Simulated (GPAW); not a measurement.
# 2H-CrSeTe monolayer: dipole along the normal against field, fitted and tested on a withheld row

System: 2H-CrSeTe monolayer, 1 Te, 1 Cr and 1 Se in the cell. Cell as run: a = 3.346, b = 3.346, c = 19.279 Å, angles 90.0, 90.0, 120.0°, 3 atoms. From the study “2H-CrSeTe monolayer in an electric field”.

Method: GPAW, PAW setups; layer in a repeated cell with vacuum, relaxation of atoms and in-plane cell; induced dipole against applied field (GPAW 26.7.0). Settings shared by all rows: cutoff 400 eV. The levels nearest the Fermi level on the mesh lie 0.634 eV apart, so the slab is gapped there: the smearing puts the Fermi level inside the gap, and from either face the ionisation energy is the work function plus 0.35 eV. Both are Kohn-Sham levels on the mesh, and semilocal gaps are too small, so the affinity tends to come out too large and the ionisation energy too small. The relaxation of atoms and cell ran in a fully periodic cell without the dipole layer, so the atoms of this polar layer felt a small spurious field. The runs had no spin polarisation, so a magnetic state, which thin layers of d-metal atoms can have, wasn't tested.

Computed values, one withheld:

```tsv
field (V/Å)	dipole along the normal (e·Å)
-0.2	-0.1047
-0.1	-0.0734
-0.05	-0.0578
0	-0.0424
0.05	?
0.1	-0.0110
0.2	0.0203
0.3	0.0516
```

Q: What dipole along the normal should the row at field = 0.05 V/Å hold? Fit a suitable law to the other rows.

**Law.** In a weak field the induced dipole is proportional to the field, so the points should lie on a straight line whose intercept is the permanent dipole. In symbols, p = c0 + c1 F, with dipole along the normal in e·Å.

**Fit.** Least squares on 7 rows: the means are 0.0357143 for F and -0.0310571 for the value; the sums about the means are Sxx = 0.183571 and Sxy = 0.0573743. So c1 = Sxy/Sxx = 0.312545 and c0 = -0.0310571 − c1 × 0.0357143 = -0.042219.

```tsv
field (V/Å)	computed	fit	computed − fit
-0.2	-0.1047	-0.10473	0.00003
-0.1	-0.0734	-0.07347	0.00007
-0.05	-0.0578	-0.05785	0.00005
0	-0.0424	-0.04222	-0.00018
0.1	-0.0110	-0.01096	-0.00004
0.2	0.0203	0.02029	0.00001
0.3	0.0516	0.05154	0.00006
```

The slope, 0.313 e Å²/V, is the response of the cell; times 14.40 eV Å it is a polarisability volume α of 4.5 Å³. Over the cell's area of 9.693 Å², 4πα/A = 5.83 Å, which in a slab model is d (1 − 1/ε).

**Prediction.** At field = 0.05 V/Å the law predicts -0.02659 e·Å. The computed value is -0.0266 e·Å, within one unit of its last digit of the prediction. The row lies between fitted rows, so this is an interpolation. The miss is of the size of the rounding of the printed values.

Wall times in the study that this comes from, which may hold more runs than are used here (GPAW, whole script, PBE, CrTeSe, 3 atoms, k-mesh 9×9, cutoff 400 eV): 8 runs, 13 to 43 s each, on 1 thread of Arm Neoverse V2, shared host.

[Logs are printed without paths, hosts, clocks, repeated set-up lines and the standing remarks that a program may print on its own settings, such as how far it seeks lower states.]

[Hosts, paths, dates, database ids (printed as entryN), source tags and the programs' standing remarks are cut or masked in the printed files.]
